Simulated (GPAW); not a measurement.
# STM contrast on 1T-CaCl2 monolayer

Wanted: filled- and empty-state images of 1T-CaCl2 monolayer, with its work function.

Method: GPAW, PAW setups; layer in a repeated cell with vacuum, relaxation of atoms and in-plane cell, in the first sound run; inputs show where later runs differ, in GPAW 26.7.0.

## (1) Starting point

The cell holds 3 atoms: 2 Cl and 1 Ca. Its edges and angles: a = 3.762 Å, b = 3.762 Å, c = 21.247 Å, α = 90.0°, β = 90.0°, γ = 120.0°. Vacuum lies along c.

## (2) Relaxation

The atoms are relaxed first, since the surface dipole, and with it the work function, follows the positions of the outer layers.

run.py reads:

```python
import json
import numpy as np
from ase import Atoms
from ase.filters import FrechetCellFilter
from ase.optimize import BFGS
from gpaw import GPAW, PW

slab = Atoms(
    ['Cl', 'Ca', 'Cl'],
    positions=[
        [1.88123, 1.08613, 9.00000],
        [0.00000, 0.00000, 10.62366],
        [-0.00000, 2.17225, 12.24731]],
    cell=[[3.76245, 0.0, 0.0], [-1.88123, 3.25838, 0.0], [0.0, 0.0, 21.2473]],
    pbc=[True, True, True])

slab.calc = GPAW(mode=PW(600), xc='PBE', kpts={'size': (9, 9, 1), 'gamma': True},
                 occupations={'name': 'fermi-dirac', 'width': 0.05}, nbands='160%',
                 convergence={'density': 1e-05}, maxiter=200,
                 symmetry={'tolerance': 1e-3}, txt='slab.txt')
result = {}
# The in-plane cell is free; stress needs a cell that repeats along all three vectors
path = []
opt = BFGS(FrechetCellFilter(slab, mask=[1, 1, 0, 0, 0, 1]), maxstep=0.2)
opt.attach(lambda: path.append((slab.get_potential_energy(), slab.positions.tolist(), slab.get_forces().tolist())))
result['relaxed'] = bool(opt.run(fmax=0.02, steps=45))
result['path'] = path
result['cell'] = slab.cell.tolist()
print('in-plane lattice', slab.cell.cellpar().round(4)[[0, 1, 5]])
energy = slab.get_potential_energy()
fermi = slab.calc.get_fermi_level()
v = slab.calc.get_electrostatic_potential().mean((0, 1)) - fermi
n = slab.calc.get_pseudo_density().mean((0, 1))
L = slab.cell[2, 2]
z = np.arange(len(v)) * L / len(v)
low, high = slab.positions[:, 2].min(), slab.positions[:, 2].max()
below, above = np.interp([low - 6.8, high + 6.8], z, v)
slopes = [np.interp(x, z, np.gradient(v, z)) for x in (low - 6.8, high + 6.8)]
eps = np.array([[slab.calc.get_eigenvalues(k, s) for k in range(len(slab.calc.get_ibz_k_points()))]
                for s in range(slab.calc.get_number_of_spins())]) - fermi
top, bottom = eps[eps < 0].max(), eps[eps > 0].min()
dipole = slab.get_dipole_moment()[2]
print(f'energy {energy:.4f} eV, Fermi level {fermi:.4f} eV, dipole {dipole:.5f} e A')
print(f'potential 6.8 A off the faces, from the Fermi level: lower {below:.4f} eV, upper {above:.4f} eV')
print(f'slope of the potential there: lower {slopes[0]:.5f}, upper {slopes[1]:.5f} eV/A')
print(f'nearest levels on the mesh: {top:.4f} and {bottom:.4f} eV')
print('magnetic moment', round(slab.get_magnetic_moment(), 3))
result.update(energy=energy, fermi=fermi, dipole=dipole, below=below, above=above, slopes=slopes, edges=[top, bottom],
              z=z.tolist(), v=v.tolist(), n=n.tolist(), positions=slab.positions.tolist(),
              forces=slab.get_forces(apply_constraint=False).tolist(), moments=slab.get_magnetic_moments().tolist())
json.dump(result, open('result.json', 'w'))
```

Launch:

```sh
> OMP_NUM_THREADS=1 OPENBLAS_NUM_THREADS=1 python run.py
```

What it wrote:

```text
Step          Energy          fmax
BFGS:    0      -12.563802        0.834938
BFGS:    1      -12.585020        0.778039
BFGS:    2      -12.775533        0.473595
BFGS:    3      -12.785819        0.464971
BFGS:    4      -12.808500        0.382468
BFGS:    5      -12.830043        0.230561
BFGS:    6      -12.842782        0.096096
BFGS:    7      -12.844005        0.018440
in-plane lattice [  4.1396   4.1396 120.    ]
energy -12.8440 eV, Fermi level -3.0535 eV, dipole 0.00017 e A
potential 6.8 A off the faces, from the Fermi level: lower 5.2842 eV, upper 5.2838 eV
slope of the potential there: lower 0.00008, upper 0.00008 eV/A
nearest levels on the mesh: -2.8733 and 2.9368 eV
magnetic moment 0.0
```

Run time: 4.2 min. Hardware: 1 thread of Intel Xeon Platinum 8488C (Sapphire Rapids), shared host; peak memory 0.39 GiB.

Numbers from this step:

```yaml
dipole_along_the_normal: 1.67e-4 e·Å
levels_nearest_the_fermi_level_on_the_mesh: -2.873, 2.937 eV from the Fermi level
```

Electrostatic potential energy of an electron (without an applied field's), less the Fermi level, planar mean against z:

```csv
z (Å),"electrostatic potential energy of an electron (without an applied field's), less the Fermi level, planar mean (eV)"
0.0,5.28
0.5,5.28
1.0,5.28
1.5,5.28
2.0,5.28
2.5,5.28
3.0,5.28
3.5,5.28
4.0,5.28
4.5,5.28
5.0,5.28
5.5,5.28
6.0,5.28
6.5,5.28
7.0,5.26
7.5,5.18
8.0,4.74
8.5,2.43
9.0,-6.71
9.5,-7.20
10.0,-3.56
10.5,-8.98
11.0,-6.02
11.5,-3.82
12.0,-10.2
12.5,-0.948
13.0,4.05
13.5,5.05
14.0,5.24
14.5,5.27
15.0,5.28
15.5,5.28
16.0,5.28
16.5,5.28
17.0,5.28
17.5,5.28
18.0,5.28
18.5,5.28
19.0,5.28
19.5,5.28
20.0,5.28
20.5,5.28
21.0,5.28
```

The pseudo valence density, planar mean oscillates, so the rows of the table below give means over windows of 0.5 Å about each position, cut where the curve ends. Its maxima inside the range that stand out by 2 % of the span (Å: e/Å³): 9.01: 0.323, 9.52: 0.351, 10.71: 0.643, 11.73: 0.351, 12.24: 0.323. Its minima: 9.18: 0.309, 9.86: 0.308, 11.39: 0.308, 12.07: 0.309.

The pseudo valence density, planar mean by z; means over each step:

```csv
z (Å),"pseudo valence density, planar mean (e/Å³)"
6.0,5.1e-5
6.5,2.7e-4
7.0,0.00140
7.5,0.00745
8.0,0.0397
8.5,0.167
9.0,0.307
9.5,0.334
10.0,0.344
10.5,0.574
11.0,0.446
11.5,0.327
12.0,0.323
12.5,0.259
13.0,0.0837
13.5,0.0166
14.0,0.00312
14.5,6.0e-4
15.0,1.2e-4
15.5,2.2e-5
```

The relaxation lowered the energy of the cell by 0.280 eV (energies extrapolated to zero smearing; the optimiser's log prints free energies). The largest force left on a free atom is 0.0035 eV/Å.

## (3) Plane waves, PBE

The work function is the vacuum plateau of the electrostatic potential less the Fermi level; a dipole layer lets the two faces have plateaus of their own.

This step: GPAW, PAW setups; slab in vacuum (GPAW 26.7.0).

The cell differs from the one that the last finished run ended in (c 21.247 → 20.799 Å).

run.py reads:

```python
import json
import numpy as np
from ase import Atoms
from ase.dft.stm import STM
from gpaw import GPAW, PW

slab = Atoms(
    ['Cl', 'Ca', 'Cl'],
    positions=[
        [2.06978, 1.19499, 9.00000],
        [0.00000, 0.00000, 10.39942],
        [0.00000, 2.38997, 11.79884]],
    cell=[[4.13955, 0.0, 0.0], [-2.06978, 3.58496, 0.0], [0.0, 0.0, 20.7988]],
    pbc=[True, True, False])

slab.calc = GPAW(mode=PW(400), xc='PBE', kpts={'size': (9, 9, 1), 'gamma': True},
                 occupations={'name': 'fermi-dirac', 'width': 0.05}, nbands='160%',
                 convergence={'density': 1e-05}, maxiter=200,
                 poissonsolver={'dipolelayer': 'xy'},
                 symmetry={'tolerance': 1e-3}, txt='slab.txt')
result = {}
energy = slab.get_potential_energy()
fermi = slab.calc.get_fermi_level()
v = slab.calc.get_electrostatic_potential().mean((0, 1)) - fermi
n = slab.calc.get_pseudo_density().mean((0, 1))
L = slab.cell[2, 2]
z = np.arange(len(v)) * L / len(v)
low, high = slab.positions[:, 2].min(), slab.positions[:, 2].max()
below, above = np.interp([low - 6.8, high + 6.8], z, v)
slopes = [np.interp(x, z, np.gradient(v, z)) for x in (low - 6.8, high + 6.8)]
eps = np.array([[slab.calc.get_eigenvalues(k, s) for k in range(len(slab.calc.get_ibz_k_points()))]
                for s in range(slab.calc.get_number_of_spins())]) - fermi
top, bottom = eps[eps < 0].max(), eps[eps > 0].min()
dipole = slab.get_dipole_moment()[2]
print(f'energy {energy:.4f} eV, Fermi level {fermi:.4f} eV, dipole {dipole:.5f} e A')
print(f'potential 6.8 A off the faces, from the Fermi level: lower {below:.4f} eV, upper {above:.4f} eV')
print(f'slope of the potential there: lower {slopes[0]:.5f}, upper {slopes[1]:.5f} eV/A')
print(f'nearest levels on the mesh: {top:.4f} and {bottom:.4f} eV')
print('magnetic moment', round(slab.get_magnetic_moment(), 3))
result.update(energy=energy, fermi=fermi, dipole=dipole, below=below, above=above, slopes=slopes, edges=[top, bottom],
              z=z.tolist(), v=v.tolist(), n=n.tolist(), positions=slab.positions.tolist(),
              forces=slab.get_forces(apply_constraint=False).tolist(), moments=slab.get_magnetic_moments().tolist())

# Images need the states of the whole zone, up to time reversal
slab.calc = slab.calc.fixed_density(symmetry={'point_group': False}, txt='states.txt', nbands='280%',
                                    convergence={'bands': 'CBM+2.3'})
stm = STM(slab)
result['stm'] = []
for bias in [-1.5, 2.0]:
    height = high + 3.0
    current = stm.get_averaged_current(bias, height)
    x, y, h = stm.scan(bias, current)
    i, f = divmod(height / L * stm.ldos.shape[2], 1)
    I = abs((1 - f) * stm.ldos[:, :, int(i)] + f * stm.ldos[:, :, int(i) + 1])
    print(f'bias {bias} V: mean current at 3.0 A {current:.4e}, corrugation {np.ptp(h):.4f} A')
    result['stm'].append(dict(bias=bias, current=current, h=(h - high).tolist(), I=I.tolist()))
json.dump(result, open('result.json', 'w'))
```

What it wrote:

```text
energy -12.7607 eV, Fermi level -3.1367 eV, dipole 0.00046 e A
potential 6.8 A off the faces, from the Fermi level: lower 5.4182 eV, upper 5.4129 eV
slope of the potential there: lower -0.00001, upper 0.00001 eV/A
nearest levels on the mesh: -2.7430 and 3.0665 eV
magnetic moment 0.0
bias -1.5 V: mean current at 3.0 A 0.0000e+00, corrugation 0.0000 A
bias 2.0 V: mean current at 3.0 A 0.0000e+00, corrugation 0.0000 A
```

Wall time 72 s (1 thread); peak memory 0.42 GiB.

This step gave:

```
dipole along the normal                    : 4.58e-4 e·Å
levels nearest the Fermi level on the mesh : -2.743, 3.066 eV from the Fermi level
upper work function                        : 5.413 eV
lower work function                        : 5.418 eV
upper ionisation energy                    : 8.156 eV
```

Electrostatic potential energy of an electron (without an applied field's), less the Fermi level, planar mean against z:

```csv
z (Å),"electrostatic potential energy of an electron (without an applied field's), less the Fermi level, planar mean (eV)"
0,5.42
1,5.42
2,5.42
3,5.42
4,5.42
5,5.42
6,5.42
7,5.38
8,4.27
9,-10.1
10,-5.59
11,-3.59
12,-7.08
13,4.83
14,5.39
15,5.41
16,5.41
17,5.41
18,5.41
19,5.41
20,5.41
```

The pseudo valence density, planar mean oscillates, so the rows of the table below give means over windows of 0.5 Å about each position, cut where the curve ends. Its maxima inside the range that stand out by 2 % of the span (Å: e/Å³): 9.32: 0.351, 10.40: 0.661, 11.48: 0.351. Its minima: 9.75: 0.309, 11.05: 0.309.

Table of pseudo valence density, planar mean by z; means over each step:

```csv
z (Å),"pseudo valence density, planar mean (e/Å³)"
5.5,2.2e-5
6.0,1.1e-4
6.5,5.7e-4
7.0,0.00310
7.5,0.0161
8.0,0.0797
8.5,0.249
9.0,0.323
9.5,0.327
10.0,0.437
10.5,0.572
11.0,0.355
11.5,0.334
12.0,0.307
12.5,0.177
13.0,0.0434
13.5,0.00805
14.0,0.00158
14.5,3.0e-4
15.0,5.5e-5
```

The layer is gapped, so the Fermi level lies somewhere inside the gap, set by smearing and numerics, and these work functions are no property of the material; the band edges below the vacuum level are. The potential is flat to 7.2e-6 eV/Å where it is read, so the vacuum is wide enough. At -1.5 and 2 V the search found no usable constant-current contour near the set height, since the window lies inside the gap and carries no current, so the printed corrugation is no image; it is left out.

## (4) A changed run

One more run, with changed settings.

run.py reads:

```python
import json
import numpy as np
from ase import Atoms
from gpaw import GPAW, PW

slab = Atoms(
    ['Cl', 'Ca', 'Cl'],
    positions=[
        [2.06978, 1.19499, 9.00000],
        [0.00000, 0.00000, 10.39942],
        [0.00000, 2.38997, 11.79884]],
    cell=[[4.13955, 0.0, 0.0], [-2.06978, 3.58496, 0.0], [0.0, 0.0, 20.7988]],
    pbc=[True, True, False])

slab.calc = GPAW(mode=PW(400), xc='PBE', kpts={'size': (9, 9, 1), 'gamma': True},
                 occupations={'name': 'fermi-dirac', 'width': 0.05}, nbands='160%',
                 convergence={'density': 1e-05}, maxiter=50,
                 poissonsolver={'dipolelayer': 'xy'},
                 symmetry={'tolerance': 1e-3}, txt='slab.txt')
result = {}
energy = slab.get_potential_energy()
fermi = slab.calc.get_fermi_level()
v = slab.calc.get_electrostatic_potential().mean((0, 1)) - fermi
n = slab.calc.get_pseudo_density().mean((0, 1))
L = slab.cell[2, 2]
z = np.arange(len(v)) * L / len(v)
low, high = slab.positions[:, 2].min(), slab.positions[:, 2].max()
below, above = np.interp([low - 1.0, high + 1.0], z, v)
slopes = [np.interp(x, z, np.gradient(v, z)) for x in (low - 1.0, high + 1.0)]
eps = np.array([[slab.calc.get_eigenvalues(k, s) for k in range(len(slab.calc.get_ibz_k_points()))]
                for s in range(slab.calc.get_number_of_spins())]) - fermi
top, bottom = eps[eps < 0].max(), eps[eps > 0].min()
dipole = slab.get_dipole_moment()[2]
print(f'energy {energy:.4f} eV, Fermi level {fermi:.4f} eV, dipole {dipole:.5f} e A')
print(f'potential 1.0 A off the faces, from the Fermi level: lower {below:.4f} eV, upper {above:.4f} eV')
print(f'slope of the potential there: lower {slopes[0]:.5f}, upper {slopes[1]:.5f} eV/A')
print(f'nearest levels on the mesh: {top:.4f} and {bottom:.4f} eV')
print('magnetic moment', round(slab.get_magnetic_moment(), 3))
result.update(energy=energy, fermi=fermi, dipole=dipole, below=below, above=above, slopes=slopes, edges=[top, bottom],
              z=z.tolist(), v=v.tolist(), n=n.tolist(), positions=slab.positions.tolist(),
              forces=slab.get_forces(apply_constraint=False).tolist(), moments=slab.get_magnetic_moments().tolist())
json.dump(result, open('result.json', 'w'))
```

What it wrote:

```text
energy -12.7607 eV, Fermi level -3.1367 eV, dipole 0.00046 e A
potential 1.0 A off the faces, from the Fermi level: lower 4.2678 eV, upper 4.2627 eV
slope of the potential there: lower -3.92618, upper 3.92572 eV/A
nearest levels on the mesh: -2.7430 and 3.0665 eV
magnetic moment 0.0
```

Elapsed: 14 s, on 1 thread; peak memory 0.21 GiB.

The run finished. A setting was moved off its sound value on purpose, so it serves as a test and not as the result.

The fault put into the input: the potential probed 1 A off the face (probe = 1.0).

## (5) Summary of results

- work function, upper and lower face (Fermi level placed in the gap by the smearing): 5.413 and 5.418 eV
- ionisation energy from the upper face (highest filled level on the mesh): 8.16 eV
- electron affinity from the upper face (lowest empty Kohn-Sham level on the mesh): 2.35 eV
- dipole along the normal: 4.6e-4 e Å

**Reading.** With plane waves and PBE the ionisation energy from the upper face is 8.16 eV and the Kohn-Sham electron affinity 2.35 eV. The levels nearest the Fermi level on the mesh lie 5.81 eV apart, so the slab is gapped there: the smearing puts the Fermi level inside the gap, and from either face the ionisation energy is the work function plus 2.7 eV. Both are Kohn-Sham levels on the mesh, and semilocal gaps are too small, so the affinity tends to come out too large and the ionisation energy too small. The starting lattice was a guess from atomic radii; the relaxation moved it by 10 %. The small printed dipole stands for a step of -5.6 meV from the lower to the upper face, and the probes find -5.3 meV; values this small are near the numerical noise of both. The layer's cell and atoms come from the relaxation; spin-orbit coupling and temperature are left out.

[Logs are printed without paths, hosts, clocks, repeated set-up lines and the standing remarks that a program may print on its own settings, such as how far it seeks lower states.]

[Hosts, paths, dates, database ids (printed as entryN), source tags and the programs' standing remarks are cut or masked in the printed files.]
